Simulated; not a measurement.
# Simulated STM of Fe(100)-(2x1)-I, hollow site

What would an STM show on Fe(100)-(2x1)-I, hollow site at several biases?

Program: an electronic-structure code. Level of theory: plane-wave DFT, PBEsol, built-in PAW, in the first sound run; inputs show where later runs differ. Results are calculated unless marked as measured.

### Step 1. Set-up

The cell holds 11 atoms: 10 Fe and 1 I. Its edges and angles: a = 5.740 Å, b = 2.870 Å, c = 24.616 Å, α = 90.0°, β = 90.0°, γ = 90.0°. Vacuum lies along c.

### Step 2. Relaxing the slab

The structure is relaxed first, because levels and dipoles at a surface follow the positions of the outer atoms.

input.yaml reads:

```yaml
crystal:
  lattice:
    - [5.74, 0.0, 0.0]
    - [0.0, 2.87, 0.0]
    - [0.0, 0.0, 24.6160101279]
  atoms:
    - { symbol: Fe, position: [0.0, 0.0, 0.3453037253], spin: 2.5 }
    - { symbol: Fe, position: [0.5, 0.0, 0.3453037253], spin: 2.5 }
    - { symbol: Fe, position: [0.25, 0.5, 0.403599119], spin: 2.5 }
    - { symbol: Fe, position: [0.75, 0.5, 0.403599119], spin: 2.5 }
    - { symbol: Fe, position: [0.0, 0.0, 0.4618945126], spin: 2.5 }
    - { symbol: Fe, position: [0.5, 0.0, 0.4618945126], spin: 2.5 }
    - { symbol: Fe, position: [0.25, 0.5, 0.5201899062], spin: 2.5 }
    - { symbol: Fe, position: [0.75, 0.5, 0.5201899062], spin: 2.5 }
    - { symbol: Fe, position: [0.0, 0.0, 0.5784852999], spin: 2.5 }
    - { symbol: Fe, position: [0.5, 0.0, 0.5784852999], spin: 2.5 }
    - { symbol: I, position: [0.25, 0.5, 0.6546962747] }
magnetization:
  spin_polarized: true
kpoints:
  mp_grid: { grid: [5, 10, 1] }
hamiltonian:
  xc: pbesol
scf:
  occupations: { method: fermi_dirac, width: 0.1 }
  convergence: { dr2_threshold: 1.0e-08 }
efield:
  axis: 3
  dipole_correction: true
  ramp_position: 0.97
  ramp_width: 0.06
relax:
  f_tol: 0.015
  max_steps: 90
  constraints: [{ sites: [0, 1, 2, 3] }]
output:
  write_potential: true
  write_density: true
  volumetric_format: npy
```

On the command line:

```
> dft run input.yaml --threads 8 --pin off --max-ram 12288MiB --backend cpu --events-out ev --progress --plain --runs-dir out
```

Numbers of over 12 decimals in the logs are rounded to 6 here.

What it wrote:

```text
Engine: dft, aarch64-unknown-linux-gnu
Pseudopotentials: kind: paw
Pseudopotential: Fe, paw, valence charge 16, recommended cutoff 420 eV (normal), Fe.paw
Pseudopotential: I, paw, valence charge 17, recommended cutoff 420 eV (normal), I.paw
Functional definition: PBEsol
  exchange = pbesol_x
  correlation = pbesol_c
Crystal: 11 atoms, lattice volume = 405.519 Å³
Basis set: ecut = 420 eV, 7985 PW (Γ), exchange–correlation on 80×40×360 points (8 copies of the dense FFT grid, shifted against one another)
Bands: 122, of which v1, the nominal top of the filled ones, is band 89 counted from 1 (88 counted from 0)
Symmetry: 4 space group operations
k-points: 18 of 50
Non-local potential: Fe, projectors of the file, l = 0: 3, l = 1: 2, l = 2: 3, l = 3: 1
Non-local potential: I, projectors of the file, l = 0: 2, l = 1: 2, l = 2: 2, l = 3: 2
PAW form: soft (Blöchl's): semilocal exchange-correlation on the pseudo side does not see the compensation charge
PAW frozen core: Fe, regenerated for the run's functional, and the local potential with it (the file was generated under x = pbe(κ = 0.804, μ = 0.219515), c = pbe(β = 0.066725))
PAW frozen core: I, regenerated for the run's functional, and the local potential with it (the file was generated under x = pbe(κ = 0.804, μ = 0.219515), c = pbe(β = 0.066725))
PAW one-centre angular grid: Fe, 590 points (default); XC on 64 Gauss nodes
PAW one-centre angular grid: I, 590 points (default); XC on 64 Gauss nodes
Initial density: superposition of atomic densities (neutral atoms: chi_scale 0, normalization atom)
Starting moments: Σ|m| = 25 μB on 10 of 11 sites
Initial wavefunctions: pseudopotential atomic-orbital guess
Functional: x = pbesol(κ = 0.804, μ = 0.123457), c = pbesol(β = 0.046)
SCF iter   1: F=—  HF=-51915.712239 eV  |F-HF|=—  |Δ(HF+E_count)|=         —  Δρ=4.10e-2 (↑1.82e-2 ↓4.10e-2)  dr2=6.38e1  dr2_m=1.57e0  M=24.561 μB ∫|m|=24.943 μB  β_m=1.00  ethr=3.10e-3  p=0.000 e·Å  D=6.36e-7 V/Å  ΔV_dip=-0.00 eV  dr2_dipole=7.35e0  V_vac-E_F(+/−)=7.12/7.12 eV  ⟨swp⟩=9.5  Hψ=22435  notcnv=0  defer=221
Mixer restart at iter 1: flushing history
efield: sawtooth ramp at fractional position 0.9700 (set: `efield.ramp_position`, or a place that a band, a saddle search or an elastic batch's reference lends), width 0.0600; the density the first Hamiltonian is built on has a dipole p = 0.000 e·Å; the dipole correction subtracts the counter field D = 6.36e-7 V/Å, which shifts the + side's vacuum level by -0.00 eV against the − side's; the planar-averaged density in the ramp window peaks in size at 5.1e-6 e/Å³
preconditioner: auto → LDOS  [metal: Δε(μ)=0.008 eV  Ē_g=6.829 eV  σ=0.100 eV  W_gap=0.02  n_scr=80 (ndim 8)  ℏωp=17.2 eV  f_vac=0.580  D(μ)=12.81/eV (n_scr^D=80)]
spin=Collinear: LDOS preconditioning applied to the charge; magnetization (m = ρ↑ − ρ↓) channel mixes plain (no charge-response kernel on spin).
SCF iter   2: F=—  HF=-51910.006260 eV  |F-HF|=—  |Δ(HF+E_count)|=    5.71e0  Δρ=1.70e-2 (↑1.70e-2 ↓1.08e-2)  dr2=1.52e1  dr2_m=2.95e-1  M=25.138 μB ∫|m|=25.837 μB  β_m=0.35  ethr=3.10e-3  p=0.012 e·Å  D=5.29e-3 V/Å  ΔV_dip=-0.13 eV  dr2_dipole=2.12e0  V_vac-E_F(+/−)=5.66/5.79 eV  ⟨swp⟩=3.4  Hψ=8782  notcnv=0  defer=388
density mixer auto → msr1: a metal under ldos (density of states about μ 2.52 of a free-electron gas's, 80 screened modes)
SCF iter   3: F=—  HF=-51912.781673 eV  |F-HF|=—  |Δ(HF+E_count)|=    2.78e0  Δρ=7.28e-3 (↑7.28e-3 ↓5.01e-3)  dr2=2.21e0  dr2_m=7.33e-2  M=25.179 μB ∫|m|=26.097 μB  β_m=0.41  ethr=3.10e-3  p=0.032 e·Å  D=1.41e-2 V/Å  ΔV_dip=-0.35 eV  dr2_dipole=4.76e-1  V_vac-E_F(+/−)=4.39/4.74 eV  ⟨swp⟩=2.8  Hψ=6492  notcnv=0  defer=385
SCF iter   4: F=—  HF=-51914.620383 eV  |F-HF|=—  |Δ(HF+E_count)|=    1.84e0  Δρ=4.85e-3 (↑4.85e-3 ↓4.11e-3)  dr2=6.54e-2  dr2_m=5.91e-2  M=25.322 μB ∫|m|=26.358 μB  β_m=0.62  ethr=1.25e-3  p=0.053 e·Å  D=2.37e-2 V/Å  ΔV_dip=-0.58 eV  dr2_dipole=8.52e-3  V_vac-E_F(+/−)=3.56/4.15 eV  ⟨swp⟩=2.9  Hψ=6102  notcnv=0  defer=379
SCF iter   5: F=—  HF=-51915.201628 eV  |F-HF|=—  |Δ(HF+E_count)|=         —  Δρ=4.65e-3 (↑4.65e-3 ↓3.48e-3)  dr2=6.13e-2  dr2_m=5.65e-2  M=25.873 μB ∫|m|=26.886 μB  β_m=0.62  ethr=3.70e-5  p=0.059 e·Å  D=2.62e-2 V/Å  ΔV_dip=-0.64 eV  dr2_dipole=2.32e-2  V_vac-E_F(+/−)=3.44/4.08 eV  ⟨swp⟩=2.8  Hψ=9679  notcnv=0  defer=352
SCF iter   6: F=—  HF=-51915.212435 eV  |F-HF|=—  |Δ(HF+E_count)|=   1.08e-2  Δρ=2.05e-3 (↑2.05e-3 ↓1.33e-3)  dr2=1.17e-2  dr2_m=9.66e-3  M=25.876 μB ∫|m|=26.911 μB  β_m=0.79  ethr=3.46e-5  p=0.051 e·Å  D=2.29e-2 V/Å  ΔV_dip=-0.56 eV  dr2_dipole=4.15e-3  V_vac-E_F(+/−)=3.45/4.01 eV  ⟨swp⟩=2.0  Hψ=5965  notcnv=0  defer=349
SCF iter   7: F=—  HF=-51915.213804 eV  |F-HF|=—  |Δ(HF+E_count)|=   1.37e-3  Δρ=1.12e-3 (↑1.12e-3 ↓5.50e-4)  dr2=6.56e-3  dr2_m=9.52e-4  M=25.899 μB ∫|m|=26.941 μB  β_m=0.65  ethr=6.63e-6  p=0.046 e·Å  D=2.04e-2 V/Å  ΔV_dip=-0.50 eV  dr2_dipole=4.73e-5  V_vac-E_F(+/−)=3.48/3.98 eV  ⟨swp⟩=2.6  Hψ=8344  notcnv=0  defer=349
SCF iter   8: F=—  HF=-51915.211836 eV  |F-HF|=—  |Δ(HF+E_count)|=   1.97e-3  Δρ=2.43e-4 (↑1.62e-4 ↓2.43e-4)  dr2=2.64e-4  dr2_m=7.69e-5  M=25.898 μB ∫|m|=26.941 μB  β_m=0.62  ethr=3.70e-6  p=0.044 e·Å  D=1.97e-2 V/Å  ΔV_dip=-0.48 eV  dr2_dipole=4.04e-6  V_vac-E_F(+/−)=3.49/3.98 eV  ⟨swp⟩=2.2  Hψ=7795  notcnv=0  defer=349
SCF iter   9: F=—  HF=-51915.211832 eV  |F-HF|=—  |Δ(HF+E_count)|=   4.29e-6  Δρ=1.29e-4 (↑1.29e-4 ↓5.51e-5)  dr2=5.45e-5  dr2_m=2.01e-5  M=25.901 μB ∫|m|=26.945 μB  β_m=0.66  ethr=1.49e-7  p=0.044 e·Å  D=1.94e-2 V/Å  ΔV_dip=-0.48 eV  dr2_dipole=7.54e-8  V_vac-E_F(+/−)=3.49/3.97 eV  ⟨swp⟩=3.1  Hψ=8342  notcnv=0  defer=349
SCF iter  10: F=—  HF=-51915.211854 eV  |F-HF|=—  |Δ(HF+E_count)|=   2.22e-5  Δρ=5.14e-5 (↑5.14e-5 ↓3.11e-5)  dr2=1.46e-5  dr2_m=2.51e-6  M=25.903 μB ∫|m|=26.948 μB  β_m=0.68  ethr=3.08e-8  p=0.043 e·Å  D=1.93e-2 V/Å  ΔV_dip=-0.48 eV  dr2_dipole=7.11e-8  V_vac-E_F(+/−)=3.50/3.97 eV  ⟨swp⟩=2.3  Hψ=6738  notcnv=0  defer=349
SCF iter  11: F=—  HF=-51915.211857 eV  |F-HF|=—  |Δ(HF+E_count)|=   3.57e-6  Δρ=3.78e-5 (↑3.78e-5 ↓2.43e-5)  dr2=7.73e-6  dr2_m=1.53e-6  M=25.905 μB ∫|m|=26.950 μB  β_m=0.56  ethr=8.24e-9  p=0.043 e·Å  D=1.93e-2 V/Å  ΔV_dip=-0.47 eV  dr2_dipole=4.39e-7  V_vac-E_F(+/−)=3.50/3.97 eV  ⟨swp⟩=2.3  Hψ=7467  notcnv=0  defer=349
[...]
SCF iter   3: F=—  HF=-51915.369104 eV  |F-HF|=—  |Δ(HF+E_count)|=   4.92e-6  Δρ=5.76e-5 (↑5.76e-5 ↓2.66e-5)  dr2=1.76e-5  dr2_m=2.75e-6  M=24.967 μB ∫|m|=25.912 μB  β_m=0.62  ethr=3.83e-8  p=0.038 e·Å  D=1.68e-2 V/Å  ΔV_dip=-0.41 eV  dr2_dipole=1.58e-6  V_vac-E_F(+/−)=3.53/3.94 eV  ⟨swp⟩=2.0  Hψ=5693  notcnv=0  defer=351
SCF iter   4: F=—  HF=-51915.369117 eV  |F-HF|=—  |Δ(HF+E_count)|=   1.37e-5  Δρ=4.13e-5 (↑4.13e-5 ↓1.42e-5)  dr2=8.64e-6  dr2_m=1.73e-6  M=24.969 μB ∫|m|=25.914 μB  β_m=0.54  ethr=9.92e-9  p=0.038 e·Å  D=1.68e-2 V/Å  ΔV_dip=-0.41 eV  dr2_dipole=3.09e-8  V_vac-E_F(+/−)=3.53/3.95 eV  ⟨swp⟩=2.2  Hψ=7546  notcnv=0  defer=350
SCF iter   5: F=—  HF=-51915.369117 eV  |F-HF|=—  |Δ(HF+E_count)|=   6.73e-7  Δρ=1.37e-5 (↑1.37e-5 ↓9.48e-6)  dr2=4.75e-7  dr2_m=4.16e-7  M=24.968 μB ∫|m|=25.913 μB  β_m=0.74  ethr=4.88e-9  p=0.038 e·Å  D=1.68e-2 V/Å  ΔV_dip=-0.41 eV  dr2_dipole=3.73e-8  V_vac-E_F(+/−)=3.53/3.95 eV  ⟨swp⟩=2.6  Hψ=7404  notcnv=0  defer=350
SCF iter   6: F=—  HF=-51915.369117 eV  |F-HF|=—  |Δ(HF+E_count)|=   6.23e-7  Δρ=9.24e-6 (↑9.24e-6 ↓4.37e-6)  dr2=3.44e-7  dr2_m=1.07e-7  M=24.968 μB ∫|m|=25.913 μB  β_m=0.73  ethr=2.69e-10  p=0.038 e·Å  D=1.68e-2 V/Å  ΔV_dip=-0.41 eV  dr2_dipole=4.69e-10  V_vac-E_F(+/−)=3.53/3.95 eV  ⟨swp⟩=2.7  Hψ=8153  notcnv=0  defer=350
SCF iter   7: F=—  HF=-51915.369117 eV  |F-HF|=—  |Δ(HF+E_count)|=   3.48e-8  Δρ=3.51e-6 (↑3.51e-6 ↓1.94e-6)  dr2=1.41e-7  dr2_m=1.43e-8  M=24.968 μB ∫|m|=25.913 μB  β_m=0.65  ethr=1.94e-10  p=0.038 e·Å  D=1.68e-2 V/Å  ΔV_dip=-0.41 eV  dr2_dipole=3.21e-8  V_vac-E_F(+/−)=3.53/3.95 eV  ⟨swp⟩=2.0  Hψ=7364  notcnv=0  defer=350
SCF iter   8: F=—  HF=-51915.369117 eV  |F-HF|=—  |Δ(HF+E_count)|=   6.88e-9  Δρ=1.51e-6 (↑1.51e-6 ↓9.02e-7)  dr2=5.88e-9  dr2_m=4.34e-9  M=24.968 μB ∫|m|=25.913 μB  β_m=0.73  ethr=7.97e-11  p=0.038 e·Å  D=1.68e-2 V/Å  ΔV_dip=-0.41 eV  dr2_dipole=2.12e-10  V_vac-E_F(+/−)=3.53/3.95 eV  ⟨swp⟩=2.5  Hψ=6879  notcnv=0  defer=350
SCF iter   9: F=—  HF=-51915.369117 eV  |F-HF|=—  |Δ(HF+E_count)|=   7.68e-9  Δρ=8.82e-7 (↑8.82e-7 ↓3.48e-7)  dr2=3.94e-9  dr2_m=6.58e-10  M=24.968 μB ∫|m|=25.913 μB  β_m=0.61  ethr=3.32e-12  p=0.038 e·Å  D=1.68e-2 V/Å  ΔV_dip=-0.41 eV  dr2_dipole=8.71e-11  V_vac-E_F(+/−)=3.53/3.95 eV  ⟨swp⟩=3.3  Hψ=9784  notcnv=0  defer=350
SCF iter  10: F=—  HF=-51915.369117 eV  |F-HF|=—  |Δ(HF+E_count)|=   1.30e-9  Δρ=1.18e-6 (↑2.80e-7 ↓1.18e-6)  dr2=1.74e-8  dr2_m=9.56e-10  M=24.968 μB ∫|m|=25.913 μB  β_m=0.59  ethr=2.23e-12  p=0.038 e·Å  D=1.68e-2 V/Å  ΔV_dip=-0.41 eV  dr2_dipole=1.21e-9  V_vac-E_F(+/−)=3.53/3.95 eV  ⟨swp⟩=2.4  Hψ=8046  notcnv=0  defer=350
SCF iter  11: F=-51915.369117 eV  HF=-51915.369117 eV  |F-HF|=2.04e-9  |Δ(HF+E_count)|=  8.37e-10  Δρ=4.19e-7 (↑7.04e-8 ↓4.19e-7)  dr2=1.62e-9  dr2_m=1.64e-10  M=24.968 μB ∫|m|=25.913 μB  ethr=2.23e-12  p=0.038 e·Å  D=1.68e-2 V/Å  ΔV_dip=-0.41 eV  dr2_dipole=1.09e-10  V_vac-E_F(+/−)=3.53/3.95 eV  ⟨swp⟩=6.1  Hψ=21529  notcnv=0
SCF 5 converged in 11 iterations: F = -51915.369117 eV  dr2 = 1.62e-9
relax step   5: F+E_penalty+E_count = -51915.36911716 eV  Δ(F+E_penalty+E_count) = -1.682e-4 eV  max|allowed force component| = 5.165e-3 eV/Å  Δτ_max = 0.0035 Å  (11 SCF iters, accepted)
NSCF: frozen V_eff on 18 k-points
the band table was solved once a step of the walk had ended and its energy, with any forces and stress, was formed, with the checks that follow a solve (22875 applications of the Hamiltonian). They found nothing against the state; the energy, forces and stress were not computed again (output.eigenvalues in the input reference)
WARN: The output density's exchange-correlation potential varies sharply where the density is thin. Do not read a vacuum level from v_tot or v_xc, or from such a field of the output density. On a cell that repeats whose density bears no net charge and no dipole along the vacuum's axis use v_es (v_loc + v_h of the components); under efield.dipole_correction with no amplitude use v_es + v_field, which holds any externa [...]
SCF converged after 11 iterations
Magnetization: 24.9685 μB (100.9842 up, 76.0158 down)
Absolute magnetization: 25.9152 μB (∫|ρ↑−ρ↓|, with the PAW one-centre terms)
Spin contamination: 0.4287 ħ² per cell (⟨S²⟩ above its minimum at these occupations)
Per-site moments (μB) at R_I (Å): [(2.960818, 1.025266), (2.960818, 1.025266), (2.336704, 1.010920), (2.294512, 1.004154), (2.284401, 1.004154), (2.284401, 1.004154), (2.302650, 1.005040), (2.173634, 0.999124), (2.553862, 0.999124), (2.553862, 0.999124), (0.011487, 1.151021)]
Free energy (F): -51915.369117 eV
Harris-Foulkes:  -51915.369117 eV  (|F-HF|=2.04e-9)
Internal energy: -51914.962569 eV  (E = F + TS)
E sigma→0 (E₀):  -51915.165843 eV
Entropy (-TS):   -0.406548 eV (-36.959 meV/atom)
Fermi energy:    3.721212 eV
Dipole field:    D = 0.016786 V/Å  (p = 0.037619 e·Å, saw-weighted, corrected)
Work function:   Φ+ = 3.5325 eV   Φ− = 3.9458 eV
Levels:          The Fermi level and band energies are counted from a zero that moves with the ramp; work functions are not
--- Per-component energies (eV) ---
  E_band       = -4942.661844
  E_kinetic    = 3685.472499
  E_local      = -346142.909583  (includes V_loc(G=0)·N_el)
  E_nonlocal   = 2134.756425
  E_hartree    = 170211.552402
  E_xc         = -1288.613935
  E_vxc        = -1629.657132  (∫ρ·V_xc dr)
  E_paw        = -18100.662443  (= ΣΔE_a)
  E_vpaw       = -3415.180014  (= ΣTr[D̂ρ^β])
  E_aug_tail   = 0.008357  (compensation charges beyond the density's cutoff)
  E_efield     = 0.000316  (sawtooth field / dipole correction)
  E_vefield    = 1.733937  (∫n·V_field dr)
  E_ewald      = 137583.229234
  E_core_change = 2.204159  (= ΣΔE_core)
  E_smearing   = -0.406548  (= −TS)
  E_closure    = 0.000000  (closes the sum)
  Σ components = -51915.369117   (vs F -51915.369117, Δ=0.00e0)
--- Forces (eV/Å), atoms counted from 1 ---
  atom   1  Fe     0.00841564     0.00000000     0.76470383
  atom   2  Fe    -0.00841564     0.00000000     0.76470383
  atom   3  Fe     0.00000000     0.00000000    -0.80329102
  atom   4  Fe     0.00000000     0.00000000    -0.72375152
  atom   5  Fe    -0.00059471     0.00000000     0.00057833
  atom   6  Fe     0.00059471     0.00000000     0.00057833
  atom   7  Fe     0.00000000     0.00000000     0.00047568
  atom   8  Fe     0.00000000     0.00000000    -0.00516496
  atom   9  Fe     0.00376321     0.00000000    -0.00005410
  atom  10  Fe    -0.00376321     0.00000000    -0.00005410
  atom  11  I      0.00000000     0.00000000     0.00130044
  max |Σ_I F_I| component: 2.47e-5 eV/Å
--- Band table (eV; the first three rows and the last of 36) ---
  k-point 0 ↑: bands = [... 85 lower, 2.2785, 2.3064, 2.4462, 2.4698, 2.5489, 2.6051, 2.6795, 2.8072, ... 29 higher]
  k-point 1 ↑: bands = [... 85 lower, 2.3761, 2.4762, 2.4777, 2.5790, 2.6183, 2.6265, 2.6293, 2.7906, ... 29 higher]
  k-point 2 ↑: bands = [... 85 lower, 2.1861, 2.4525, 2.4762, 2.5489, 2.5821, 2.6741, 2.6842, 2.7036, ... 29 higher]
  k-point 17 ↓: bands = [... 85 lower, 4.9276, 4.9797, 4.9893, 5.1595, 5.2642, 5.3106, 5.3776, 5.4047, ... 29 higher]
--- Relaxed structure (5 steps of the walk, 5 accepted, 0 SCFs on fresh bases) ---
  F+E_penalty+E_count = -51915.36911716 eV   max|allowed force component| = 5.165e-3 eV/Å
  atoms:
    - { symbol: Fe, position: [0.0, 0.0, 0.345304] }
    - { symbol: Fe, position: [0.5, 0.0, 0.345304] }
    - { symbol: Fe, position: [0.25, 0.5, 0.403599] }
    - { symbol: Fe, position: [0.750000, 0.5, 0.403599] }
    - { symbol: Fe, position: [-0.0024318, 0.0, 0.458813] }
    - { symbol: Fe, position: [0.502432, 0.0, 0.458813] }
    - { symbol: Fe, position: [0.25, 0.5, 0.512976] }
    - { symbol: Fe, position: [0.750000, 0.5, 0.515846] }
    - { symbol: Fe, position: [0.00349388, 0.0, 0.568661] }
    - { symbol: Fe, position: [0.496506, 0.0, 0.568661] }
    - { symbol: I, position: [0.25, 0.5, 0.647064] }
```

It took 3.6 min on 8 threads of Arm Neoverse V2, shared host; peak memory 2.7 GiB; 28 min of CPU time.

The steps of the relaxation:

```
step  energy less that of the first step (eV)  largest force component (eV/Å)
   1                                   0.0000                          0.6020
   2                                  -0.1197                          0.3301
   3                                  -0.1557                          0.0640
   4                                  -0.1571                          0.0347
   5                                  -0.1573                          0.0052
```

The run keeps the 4 symmetry operations that it works with, so distortions that break them were not tested.

The atoms that moved most (Å):

```
atom      dx     dy      dz  length
Fe10  -0.020  0.000  -0.242   0.243
 Fe9   0.020  0.000  -0.242   0.243
 I11   0.000  0.000  -0.188   0.188
 Fe7   0.000  0.000  -0.178   0.178
 Fe8   0.000  0.000  -0.107   0.107
 Fe5  -0.014  0.000  -0.076   0.077
 Fe6   0.014  0.000  -0.076   0.077
```

This step gave:

```yaml
energy_at_zero_smearing: -51915.1658 eV
total_moment: 24.97 μB
work_function_upper_face: 3.533 eV
work_function_lower_face: 3.946 eV
dipole_along_the_normal: 0.03762 e·Å
step_between_the_vacuum_levels: -0.4132 eV
```

Site moment by atom:

```
atom  site moment (μB)
 Fe1              2.96
 Fe2              2.96
 Fe3              2.34
 Fe4              2.29
 Fe5              2.28
 Fe6              2.28
 Fe7              2.30
 Fe8              2.17
 Fe9              2.55
Fe10              2.55
 I11              0.01
```

The relaxation took 5 steps and lowered the energy by 0.16 eV; the largest force on the free atoms ends at 0.0052 eV/Å.

The work function of the upper face is 3.53 eV.

(Part 1 of 5 ends here.)

[Logs are printed without paths, hosts, clocks, repeated set-up lines and the standing remarks that a program may print on its own settings, such as how far it seeks lower states.]

[Hosts, paths, dates, database ids (printed as entryN), source tags and the programs' standing remarks are cut or masked in the printed files.]
